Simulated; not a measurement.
# Quasi-harmonic thermodynamics of PN (hypothetical, Fm-3m)

Wanted: α(T), C_P(T) and B(T) of PN (hypothetical) in the quasi-harmonic approximation. The crystal structure is hypothetical: it was made by swapping elements on a known structure type.

Method: DFT PBE, scalar-relativistic, plane waves, PAW.

## Step 1: Set-up

The structure is trigonal, space group R-3m (No. 166). Conventional cell: a = 3.070 Å, b = 3.070 Å, c = 8.266 Å, α = 90.00°, β = 90.00°, γ = 120.00°. Nearest to P lie 6 N at 2.25 Å. Nearest to N lie 6 P at 2.25 Å. Farther neighbours and most contacts between anions are not listed.

## Step 2: A first coarse run

A cheap single point shows whether the cell is a metal or an insulator and how far it is from rest; that sets the k-mesh and the occupations of what follows.

input.yaml

```yaml
crystal:
  lattice:
    - [1.5352, 0.88635, 2.75527]
    - [-1.5352, 0.88635, 2.75527]
    - [0.0, -1.7727, 2.75527]
  atoms:
    - { symbol: P, position: [0.5, 0.5, 0.5] }
    - { symbol: "N", position: [0.0, 0.0, 0.0] }
kpoints:
  mp_grid: { grid: [9, 9, 9] }
hamiltonian:
  xc: pbe
scf:
  occupations: { method: gaussian, width: 0.1 }
output:
  forces: true
  stress: true
  eigenvalues: true
```

Launch:

```sh
> dft run input.yaml --threads 4 --pin off --max-ram 8192MiB --backend cpu --events-out ev --progress --plain --runs-dir out
```

Numbers of over 12 decimals in the logs are rounded to 6 here.

Log:

```text
Engine: dft, aarch64-unknown-linux-gnu
Pseudopotentials: kind: paw
Pseudopotential: P, paw, valence charge 5, recommended cutoff 420 eV (normal), P.paw
Pseudopotential: N, paw, valence charge 5, recommended cutoff 420 eV (normal), N.paw
Functional definition: PBE
  parameter kappa = 0.804
  parameter beta = 0.066725
  exchange = pbe_x(kappa = kappa, mu = beta*pi^2/3)
  correlation = pbe_c(beta = beta)
Crystal: 2 atoms, lattice volume = 22.495 Å³
Basis set: ecut = 420 eV, 453 PW (Γ), exchange–correlation on 48×48×48 points (8 copies of the dense FFT grid, shifted against one another)
Bands: 9, of which v1, the nominal top of the filled ones, is band 5 counted from 1 (4 counted from 0)
Symmetry: 12 space group operations
Space group: R-3m (ITA 166), of the structure as read, at distance tolerance 2.8e-5 Å
k-points: 85 of 729
Non-local potential: P, projectors of the file, l = 0: 2, l = 1: 2, l = 2: 2
Non-local potential: N, projectors of the file, l = 0: 2, l = 1: 2, l = 2: 1
PAW form: soft (Blöchl's): semilocal exchange-correlation on the pseudo side does not see the compensation charge
PAW one-centre angular grid: P, 110 points (default); XC on 64 Gauss nodes
PAW one-centre angular grid: N, 110 points (default); XC on 64 Gauss nodes
Initial density: superposition of atomic densities (neutral atoms: chi_scale 0, normalization atom), corrected by the library's trained network
Initial wavefunctions: pseudopotential atomic-orbital guess
Functional: x = pbe(κ = 0.804, μ = 0.219515), c = pbe(β = 0.066725)
SCF iter   1: F=—  HF=-1137.252632 eV  |F-HF|=—  |Δ(HF+E_count)|=         —  Δρ=4.28e-3  dr2=2.54e-3  ethr=1.77e-3  ⟨swp⟩=6.3  Hψ=5977  notcnv=0
preconditioner: auto → none  [insulator: Δε(μ)=0.136 eV  Ē_g=12.092 eV  σ=0.100 eV  W_gap=0.65  n_scr=2 (ndim 8)  ℏωp=24.8 eV  f_vac=0.000  D(μ)=0.36/eV (n_scr^D=0)  ε∞_Penn≈5.2]
SCF iter   2: F=—  HF=-1137.252325 eV  |F-HF|=—  |Δ(HF+E_count)|=   3.07e-4  Δρ=2.04e-3  dr2=6.58e-4  ethr=2.54e-5  ⟨swp⟩=1.3  Hψ=1495  notcnv=0
SCF iter   3: F=—  HF=-1137.252288 eV  |F-HF|=—  |Δ(HF+E_count)|=   3.70e-5  Δρ=1.18e-4  dr2=1.01e-6  ethr=6.58e-6  ⟨swp⟩=2.0  Hψ=1007  notcnv=0
SCF iter   4: F=—  HF=-1137.252289 eV  |F-HF|=—  |Δ(HF+E_count)|=   5.62e-7  Δρ=2.79e-5  dr2=1.72e-7  ethr=1.01e-8  ⟨swp⟩=2.2  Hψ=1181  notcnv=0
iter 5 did not close the SCF: its close was put off for the readings that it lacked (scf_convergence_deferred on its scf_iter line)
SCF iter   5: F=-1137.252289 eV  HF=-1137.252289 eV  |F-HF|=4.81e-9  |Δ(HF+E_count)|=   2.77e-8  Δρ=5.29e-6  dr2=7.63e-9  ethr=1.72e-9  ⟨swp⟩=2.0  Hψ=1105  notcnv=0
SCF iter   6: F=-1137.252289 eV  HF=-1137.252289 eV  |F-HF|=1.45e-10  |Δ(HF+E_count)|=  1.33e-10  Δρ=1.07e-6  dr2=2.57e-10  ethr=7.63e-11  ⟨swp⟩=3.4  Hψ=3612  notcnv=0
SCF 1 converged in 6 iterations: F = -1137.252289 eV  dr2 = 2.57e-10
  greatest PAW one-centre occupation: 0.870 electrons in one spin orbital (limit 2), on the P atom at site 0 (counted from 0), in its partial waves of l = 0
SCF converged after 6 iterations
Free energy (F): -1137.252289 eV
Harris-Foulkes:  -1137.252289 eV  (|F-HF|=1.45e-10)
Internal energy: -1137.250562 eV  (E = F + TS)
E sigma→0 (E₀):  -1137.251426 eV
Entropy (-TS):   -0.001727 eV (-0.863 meV/atom)
Fermi energy:    10.289006 eV
--- Per-component energies (eV) ---
  E_band       = 27.549699
  E_kinetic    = 191.230108
  E_local      = -191.411315  (includes V_loc(G=0)·N_el)
  E_nonlocal   = 79.634863
  E_hartree    = 53.466432
  E_xc         = -118.963295
  E_vxc        = -133.896266  (∫ρ·V_xc dr)
  E_paw        = -695.022039  (= ΣΔE_a)
  E_vpaw       = -24.940492  (= ΣTr[D̂ρ^β])
  E_aug_tail   = 0.000087  (compensation charges beyond the density's cutoff)
  E_ewald      = -456.185404
  E_smearing   = -0.001727  (= −TS)
  E_closure    = 0.000000  (closes the sum)
  Σ components = -1137.252289   (vs F -1137.252289, Δ=0.00e0)
--- Forces (eV/Å), atoms counted from 1 ---
  atom   1  P      0.00000000     0.00000000     0.00000000
  atom   2  N     -0.00000000     0.00000000     0.00000000
  max |Σ_I F_I| component: 1.05e-30 eV/Å
--- Stress (GPa, compression-positive) ---
       -9.496672      -0.000000      -0.000000
       -0.000000      -9.496672       0.000000
       -0.000000       0.000000     -23.961152
  P = ⅓ Tr σ = -14.3182 GPa (-143.182 kbar)
--- Band table (eV; the first three rows and the last of 85) ---
  k-point 0: bands = ["-8.1872", "4.9559", "6.4937", "7.8648", "7.8648", "15.1220", "15.1220", "15.3970", "17.5084"]
  k-point 1: bands = ["-7.9626", "4.0382", "6.6503", "7.8177", "8.2059", "14.2802", "14.4206", "14.7437", "18.1165"]
  k-point 2: bands = ["-7.3044", "2.2284", "6.7359", "7.7259", "8.8025", "12.7524", "13.1096", "13.5146", "18.6557"]
  k-point 84: bands = ["-5.2545", "-2.3883", "6.5485", "7.6416", "10.2127", "11.8497", "12.3384", "13.9982", "20.3718"]
```

The job ended after 0.42 s (4 threads of Arm Neoverse V2, shared host; peak memory 0.27 GiB; 1.2 s of CPU time).

Numbers from this step:

| Item | Value |
| --- | --- |
| pressure | -14.32 GPa |
| volume per atom | 11.25 Å³ |
| gap on the k-mesh | 0 eV |

The start is under -14 GPa at this level and looks like a metal on this mesh.

## Step 3: A loose first relaxation

The start is far from rest, so a relaxation with loose thresholds first brings it near the minimum.

input.yaml, as its differences from that of step 2:

```diff
@@ -18 +18,6 @@
   eigenvalues: true
+relax:
+  adjacent_minimum: "off"
+  f_tol: 0.05
+  max_steps: 80
+  cell: { stress_tol: 0.5 }
```

Log:

```text
[...]
Crystal: 2 atoms, lattice volume = 22.495 Å³
Basis set: ecut = 420 eV, 453 PW (Γ), exchange–correlation on 48×48×48 points (8 copies of the dense FFT grid, shifted against one another)
Bands: 9, of which v1, the nominal top of the filled ones, is band 5 counted from 1 (4 counted from 0)
Symmetry: 12 space group operations
[...]
k-points: 85 of 729
[...]
SCF iter   1: F=—  HF=-1137.252628 eV  |F-HF|=—  |Δ(HF+E_count)|=         —  Δρ=4.28e-3  dr2=2.54e-3  ethr=1.77e-3  ⟨swp⟩=6.3  Hψ=5983  notcnv=0
[...]
SCF iter   6: F=-1137.252289 eV  HF=-1137.252289 eV  |F-HF|=1.37e-10  |Δ(HF+E_count)|=  8.41e-11  Δρ=1.05e-6  dr2=2.47e-10  ethr=7.39e-11  ⟨swp⟩=3.4  Hψ=3618  notcnv=0
SCF 1 converged in 6 iterations: F = -1137.252289 eV  dr2 = 2.47e-10
[...]
relax step   1: F+E_penalty+E_count = -1137.25228883 eV  Δ(F+E_penalty+E_count) = +0.000e0 eV  max|allowed force component| = 7.096e-30 eV/Å  Δτ_max = 0.0000 Å  P = -14.318 GPa  Ω = 22.495 Å³  (6 SCF iters, dr2 threshold 1.00e-7 eV, accepted)
Crystal: 2 atoms, lattice volume = 21.280 Å³
Basis set: ecut = 420 eV, 423 PW (Γ), exchange–correlation on 48×48×48 points (8 copies of the dense FFT grid, shifted against one another)
[...]
iter 1 solved again at ethr=1.37e-4 eV; its pass at ethr=3.10e-3 eV (dr2=1.37e-2 eV) is discarded
[...]
SCF iter   6: F=-1137.377085 eV  HF=-1137.377085 eV  |F-HF|=6.14e-12  |Δ(HF+E_count)|=   2.44e-9  Δρ=3.11e-7  dr2=1.78e-11  ethr=4.02e-11  ⟨swp⟩=2.5  Hψ=3293  notcnv=0
SCF 2 converged in 6 iterations: F = -1137.377085 eV  dr2 = 1.78e-11
[...]
relax step   2: F+E_penalty+E_count = -1137.37708512 eV  Δ(F+E_penalty+E_count) = -1.248e-1 eV  max|allowed force component| = 2.104e-30 eV/Å  Δτ_max = 0.0000 Å  P = -5.603 GPa  Ω = 21.280 Å³  energy of the carried Pulay correction = +2.876e-3 eV  (6 SCF iters, dr2 threshold 2.00e-7 eV, accepted)
Crystal: 2 atoms, lattice volume = 20.538 Å³
Basis set: ecut = 420 eV, 411 PW (Γ), exchange–correlation on 48×48×48 points (8 copies of the dense FFT grid, shifted against one another)
[...]
SCF iter   6: F=-1137.405155 eV  HF=-1137.405155 eV  |F-HF|=0.00e0  |Δ(HF+E_count)|=  3.56e-10  Δρ=1.71e-7  dr2=3.94e-12  ethr=1.21e-11  ⟨swp⟩=1.7  Hψ=2924  notcnv=0
SCF 3 converged in 6 iterations: F = -1137.405155 eV  dr2 = 3.94e-12
[...]
relax step   3: F+E_penalty+E_count = -1137.40515532 eV  Δ(F+E_penalty+E_count) = -2.807e-2 eV  max|allowed force component| = 2.054e-33 eV/Å  Δτ_max = 0.0000 Å  P = +0.644 GPa  Ω = 20.538 Å³  energy of the carried Pulay correction = +4.645e-3 eV  (6 SCF iters, dr2 threshold 2.00e-7 eV, accepted)
[...]
relax step   4: F+E_penalty+E_count = -1137.40534881 eV  Δ(F+E_penalty+E_count) = -1.935e-4 eV  max|allowed force component| = 6.179e-30 eV/Å  Δτ_max = 0.0000 Å  P = -0.038 GPa  Ω = 20.614 Å³  energy of the carried Pulay correction = +4.466e-3 eV  (6 SCF iters, dr2 threshold 2.00e-7 eV, accepted)
[...]
relax step   5: F+E_penalty+E_count = -1137.40319458 eV  Δ(F+E_penalty+E_count) = +2.154e-3 eV  max|allowed force component| = 4.339e-30 eV/Å  Δτ_max = 0.0000 Å  P = -0.245 GPa  Ω = 20.614 Å³  stress off target by 6.05e-1 GPa  SCF on the basis re-selected at this cell (its energy is not comparable with the rows above)  (6 SCF iters)
[...]
relax step   6: F+E_penalty+E_count = -1137.40334843 eV  Δ(F+E_penalty+E_count) = -1.538e-4 eV  max|allowed force component| = 1.849e-32 eV/Å  Δτ_max = 0.0000 Å  P = +0.002 GPa  Ω = 20.587 Å³  energy of the carried Pulay correction = +7.252e-5 eV  (6 SCF iters, dr2 threshold 2.00e-7 eV, accepted)
[...]
SCF iter   6: F=-1137.403299 eV  HF=-1137.403299 eV  |F-HF|=0.00e0  |Δ(HF+E_count)|=  2.27e-13  Δρ=7.66e-10  dr2=7.66e-17  ethr=1.00e-12  ⟨swp⟩=1.7  Hψ=2537  notcnv=0
SCF 7 converged in 6 iterations: F = -1137.403299 eV  dr2 = 7.66e-17
relax step   7: F+E_penalty+E_count = -1137.40329939 eV  Δ(F+E_penalty+E_count) = +4.905e-5 eV  max|allowed force component| = 1.578e-30 eV/Å  Δτ_max = 0.0000 Å  P = -0.002 GPa  Ω = 20.587 Å³  stress off target by 5.46e-3 GPa  SCF on the basis re-selected at this cell (its energy is not comparable with the rows above)  (6 SCF iters)
[...]
SCF converged after 6 iterations
Free energy (F): -1137.403299 eV
[...]
Internal energy: -1137.403123 eV  (E = F + TS)
E sigma→0 (E₀):  -1137.403211 eV
Entropy (-TS):   -0.000176 eV (-0.088 meV/atom)
Fermi energy:    12.222109 eV
[...]
--- Stress (GPa, compression-positive) ---
       -0.000774       0.000000      -0.000000
        0.000000      -0.000774       0.000000
       -0.000000       0.000000      -0.005456
  P = ⅓ Tr σ = -0.0023 GPa (-0.023 kbar)
--- Band table (eV; the first three rows and the last of 85) ---
[...]
--- Relaxed structure (5 steps of the walk, 5 accepted, 2 SCFs on fresh bases) ---
  F+E_penalty+E_count = -1137.40329939 eV   max|allowed force component| = 1.578e-30 eV/Å   (the final SCF, on the basis selected at the relaxed cell)
  cell:  # Å, volume = 20.5870 Å³
    - [1.538163, 0.888059, 2.511869]
    - [-1.538163, 0.888059, 2.511869]
    - [0, -1.776118, 2.511869]
  atoms:
    - { symbol: P, position: [0.5, 0.5, 0.500000] }
    - { symbol: N, position: [0, 0, 0] }
```

Elapsed: 2.8 s, on 4 threads; peak memory 0.28 GiB.

Step by step:

```tsv
step	energy less that of the first step (eV)	largest force component (eV/Å)	pressure (GPa)	volume (Å³)
1	0.0000	0.0000	-14.32	22.49
2	-0.1248	0.0000	-5.60	21.28
3	-0.1529	0.0000	0.64	20.54
4	-0.1531	0.0000	-0.04	20.61
5*	-0.1509	0.0000	-0.24	20.61
6	-0.1511	0.0000	0.00	20.59
7*	-0.1510	0.0000	0.00	20.59
```

Relaxation steps marked * repeat the geometry before them on a plane-wave basis chosen anew for their cell, so energy and pressure can jump there.

Forces are held to the 12 operations that the run works with; a distortion that breaks them can't arise in this run.

```tsv
cell as run	before	after	change
a (Å)	3.276	3.076	-6.1 %
b (Å)	3.276	3.076	-6.1 %
c (Å)	3.276	3.076	-6.1 %
α (°)	55.88	60.00	+7.4 %
β (°)	55.88	60.00	+7.4 %
γ (°)	55.88	60.00	+7.4 %
volume (Å³/atom)	11.25	10.29	-8.5 %
```

The relaxed structure:

```cif
data_structure
_symmetry_space_group_name_H-M 'P 1'
_symmetry_Int_Tables_number 1
_cell_length_a 3.0764
_cell_length_b 3.0764
_cell_length_c 3.0764
_cell_angle_alpha 59.999
_cell_angle_beta 59.999
_cell_angle_gamma 59.999
_cell_volume 20.59
loop_
_atom_site_label
_atom_site_type_symbol
_atom_site_fract_x
_atom_site_fract_y
_atom_site_fract_z
_atom_site_occupancy
P1 P 0.50000 0.50000 0.50000 1
N2 N 0.00000 0.00000 0.00000 1
```

Numbers from this step:

```
pressure          : -0.002334 GPa
volume per atom   : 10.29 Å³
gap on the k-mesh : 0.3488 eV
```

The relaxation ends with a pressure of 0.00 GPa.

## Step 4: Relaxation

Phonons are second derivatives about a minimum, so cell and atoms are relaxed first, inside the symmetry of the start.

input.yaml

```yaml
crystal:
  lattice:
    - [1.5381634442, 0.8880590786, 2.5118686463]
    - [-1.5381634442, 0.8880590786, 2.5118686463]
    - [0.0, -1.7761181571, 2.5118686463]
  atoms:
    - { symbol: P, position: [0.5, 0.5, 0.5] }
    - { symbol: "N", position: [0.0, 0.0, 0.0] }
kpoints:
  mp_grid: { grid: [14, 14, 14] }
hamiltonian:
  xc: pbe
scf:
  occupations: { method: gaussian, width: 0.02 }
output:
  forces: true
  stress: true
  eigenvalues: true
relax:
  adjacent_minimum: "off"
  f_tol: 0.005
  max_steps: 80
  cell: { stress_tol: 0.05 }
```

Log:

```text
[...]
P = ⅓ Tr σ = 0.0046 GPa (0.046 kbar)
--- Band table (eV; the first three rows and the last of 288) ---
[...]
--- Relaxed structure (3 steps of the walk, 3 accepted, 1 SCFs on fresh bases) ---
[...]
cell:  # Å, volume = 20.6076 Å³
    - [1.538685, 0.888360, 2.512682]
    - [-1.538685, 0.888360, 2.512682]
    - [0, -1.776720, 2.512682]
  atoms:
    - { symbol: P, position: [0.5, 0.5, 0.500000] }
    - { symbol: N, position: [0, 0, 0] }
[key lines of the parts left out:]
SCF converged after 7 iterations
Free energy (F): -1137.393042 eV
Fermi energy:    12.134261 eV
```

Wall time 4 s (4 threads); peak memory 0.35 GiB.

Little changed from the start: no atom moved by 0.005 Å and no cell edge by 0.1 %.

This step gave:

```
pressure          : 0.004602 GPa
volume per atom   : 10.30 Å³
gap on the k-mesh : 0.08752 eV
```

## Step 5: A run with changed settings

One run with other settings shows how much the ground state depends on them.

This step: DFT PBE, scalar-relativistic, plane waves, PAW; settings changed.

input.yaml

```yaml
crystal:
  lattice:
    - [1.5386845299, 0.8883599275, 2.5126815271]
    - [-1.5386845299, 0.8883599275, 2.5126815271]
    - [0.0, -1.776719855, 2.5126815272]
  atoms:
    - { symbol: P, position: [0.5, 0.5, 0.5] }
    - { symbol: "N", position: [0.0, 0.0, 0.0] }
kpoints:
  mp_grid: { grid: [14, 14, 14] }
hamiltonian:
  xc: pbe
scf:
  occupations: { method: tetrahedron_uncorrected }
output:
  forces: true
  eigenvalues: true
  stress: true
```

Log:

```text
[...]
Crystal: 2 atoms, lattice volume = 20.608 Å³
Basis set: ecut = 420 eV, 411 PW (Γ), exchange–correlation on 48×48×48 points (8 copies of the dense FFT grid, shifted against one another)
Bands: 9, of which v1, the nominal top of the filled ones, is band 5 counted from 1 (4 counted from 0)
Symmetry: 12 space group operations
[...]
k-points: 288 of 2744
[...]
SCF iter   1: F=—  HF=-1137.392937 eV  |F-HF|=—  |Δ(HF+E_count)|=         —  Δρ=1.89e-3  dr2=3.53e-4  ethr=1.77e-3  ⟨swp⟩=6.3  Hψ=20850  notcnv=0
[...]
SCF iter   6: F=-1137.393042 eV  HF=-1137.393042 eV  |F-HF|=2.44e-10  |Δ(HF+E_count)|=  4.94e-10  Δρ=1.80e-6  dr2=3.57e-10  ethr=3.05e-10  ⟨swp⟩=2.0  Hψ=9986  notcnv=0
SCF 1 converged in 6 iterations: F = -1137.393042 eV  dr2 = 3.57e-10
[...]
SCF converged after 6 iterations
Free energy (F): -1137.393042 eV
[...]
Internal energy: -1137.393042 eV  (E = F + TS)
E sigma→0 (E₀):  -1137.393042 eV
Fermi energy:    12.090494 eV
[...]
--- Stress (GPa, compression-positive) ---
        0.005346       0.000000      -0.000000
        0.000000       0.005346      -0.000000
       -0.000000      -0.000000       0.003658
  P = ⅓ Tr σ = 0.0048 GPa (0.048 kbar)
--- Band table (eV; the first three rows and the last of 288) ---
[...]
```

The job ended after 0.93 s (4 threads; peak memory 0.33 GiB; 3.1 s of CPU time).

Numbers from this step:

| Item | Value |
| --- | --- |
| pressure | 0.004783 GPa |

The run ends at a pressure of 0.00 GPa.

## Step 6: Tight relaxation

The thresholds are tightened for a last relaxation ahead of the phonons, and where mesh or smearing change with them the cell follows.

This step: DFT PBE, scalar-relativistic, plane waves, PAW.

input.yaml, the sections that differ from step 5:

```yaml
kpoints:
  mp_grid: { grid: [16, 16, 16] }
scf:
  occupations: { method: gaussian, width: 0.02 }
output:
  forces: true
  stress: true
  eigenvalues: true
relax:
  adjacent_minimum: "off"
  f_tol: 0.001
  max_steps: 60
  cell: { stress_tol: 0.01 }
# crystal, hamiltonian: as in step 5
```

Log:

```text
[...]
Crystal: 2 atoms, lattice volume = 20.608 Å³
Basis set: ecut = 420 eV, 411 PW (Γ), exchange–correlation on 48×48×48 points (8 copies of the dense FFT grid, shifted against one another)
Bands: 9, of which v1, the nominal top of the filled ones, is band 5 counted from 1 (4 counted from 0)
Symmetry: 12 space group operations
[...]
P = ⅓ Tr σ = -0.0010 GPa (-0.010 kbar)
--- Band table (eV; the first three rows and the last of 417) ---
[...]
--- Relaxed structure (3 steps of the walk, 3 accepted, 1 SCFs on fresh bases) ---
[...]
cell:  # Å, volume = 20.6039 Å³
    - [1.538597, 0.888309, 2.512519]
    - [-1.538597, 0.888309, 2.512519]
    - [0, -1.776618, 2.512519]
  atoms:
    - { symbol: P, position: [0.5, 0.5, 0.500000] }
    - { symbol: N, position: [0, 0, 0] }
[key lines of the parts left out:]
SCF converged after 8 iterations
Free energy (F): -1137.393000 eV
Fermi energy:    12.173848 eV
```

Elapsed: 5.7 s, on 4 threads; peak memory 0.39 GiB; 21 s of CPU time.

Little changed from the start: no atom moved by 0.005 Å and no cell edge by 0.1 %.

Numbers from this step:

```
pressure          : -0.001005 GPa
gap on the k-mesh : 0 eV
```

The residual pressure is -0.0010 GPa, small enough for phonons.

## Step 7: An input with a fault

This input was changed on purpose, to see how the program answers.

input.yaml

```yaml
crystal:
  lattice:
    - [1.5385965437, 0.8883091287, 2.51251895]
    - [-1.5385965437, 0.8883091287, 2.51251895]
    - [0.0, -1.7766182573, 2.5125189501]
  atoms:
    - { symbol: P, position: [0.5, 0.5, 0.5] }
    - { symbol: "N", position: [0.0, 0.0, 0.0] }
kpoints:
  mp_grid: { grid: [16, 16, 16] }
hamiltonian:
  xc: pbe
scf:
  occupations: { method: gaussian, width: 0.02 }
  max_iter: 50
output:
  eigenvalues: true
phonons:
  method: dfpt
  qmesh: [4, 4, 4]
  temperatures: { t_max: 500, t_step: -50 }
  thermal_expansion: {}
```

Log:

```text
Error: invalid value for `phonons.temperatures.t_step`: must be finite and > 0; got -50 K
```

Elapsed: 0.02 s, on 4 threads; peak memory 0.032 GiB.

The program refused the input before any cycle.

The program's message: “Error: invalid value for `phonons.temperatures.t_step`: must be finite and > 0; got -50 K”

The fault put into the input: a negative temperature step.

(Part 1 of 3 ends here.)

[Logs are printed without paths, hosts, clocks, repeated set-up lines and the standing remarks that a program may print on its own settings, such as how far it seeks lower states.]

[Hosts, paths, dates, database ids (printed as entryN), source tags and the programs' standing remarks are cut or masked in the printed files.]

[A step with changed settings may run another functional than the one named; its input shows which.]

[Pressures of single members of a volume series are the stress at the run's cutoff; with an incomplete basis they can lie off −dE/dV of the same runs, and they are not shown converged.]
